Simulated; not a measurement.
Records of electronic-structure calculations.

```json
{"subject": "(KCl)2(NaI)2 [001] superlattice, started as rocksalt type: phonons and vibrational spectra", "lattice_ang": [[3.1577, 3.1577, 0.0], [-3.1577, 3.1577, 0.0], [0.0, 0.0, 12.686]], "atoms": [["Cl", 0.5, 0.5, 0.9964], ["Cl", 0.0, 0.0, 0.2536], ["I", 0.5, 0.5, 0.5068], ["I", 0.0, 0.0, 0.7432], ["K", 1.0, 0.0, 0.0079], ["K", 0.5, 0.5, 0.2421], ["Na", 0.0, 0.0, 0.4836], ["Na", 0.5, 0.5, 0.7664]], "method": "DFT PBEsol, scalar-relativistic, plane waves, PAW", "program": "unnamed code", "settings_of_one_run": "cutoff 420 eV, 4×4×2 k-mesh, fixed occupations", "cost": "3 runs, 4.1 min in all on 8 threads of Arm Neoverse V2, shared host (the runs of this entry)", "notes": "The structure was built from a prototype and need not be the compound’s stable phase. The program’s warnings: field response mesh resolution. With the field response the log warns that the k mesh is coarse for the force constants too, so the frequencies may not be converged. Spin-orbit coupling is left out, which can matter for the heavy elements here. The starting cell was built on a prototype and not taken from a measurement, so the phase need not exist. With the macroscopic field of the longitudinal modes the top of the zone-centre spectrum lies at 194 cm⁻¹, against 156 cm⁻¹ without it. These are harmonic frequencies at zero temperature: anharmonic shifts, linewidths and thermal expansion are left out.", "results": {"space_group_after_relaxation_within_0p01_a": "P4/nmm", "volume_per_atom": "31.6 Å³", "gap_on_the_k_mesh": "3.70 eV", "highest_optical_mode_at_the_zone_centre_no_lo_to_term": "156 cm⁻¹", "top_of_the_zone_centre_spectrum_with_the_field": "194 cm⁻¹", "lowest_optical_zone_centre_mode": "33.3 cm⁻¹", "mean_high_frequency_dielectric_constant": "2.91", "mean_static_dielectric_constant": "6.51", "largest_born_charge_third_of_the_trace": "-1.21 e", "imaginary_modes_at_gamma_the_only_wavevector_solved": "none"}}
```

[Logs are printed without paths, hosts, clocks, repeated set-up lines and the standing remarks that a program may print on its own settings, such as how far it seeks lower states.]

[Hosts, paths, dates, database ids (printed as entryN), source tags and the programs' standing remarks are cut or masked in the printed files.]
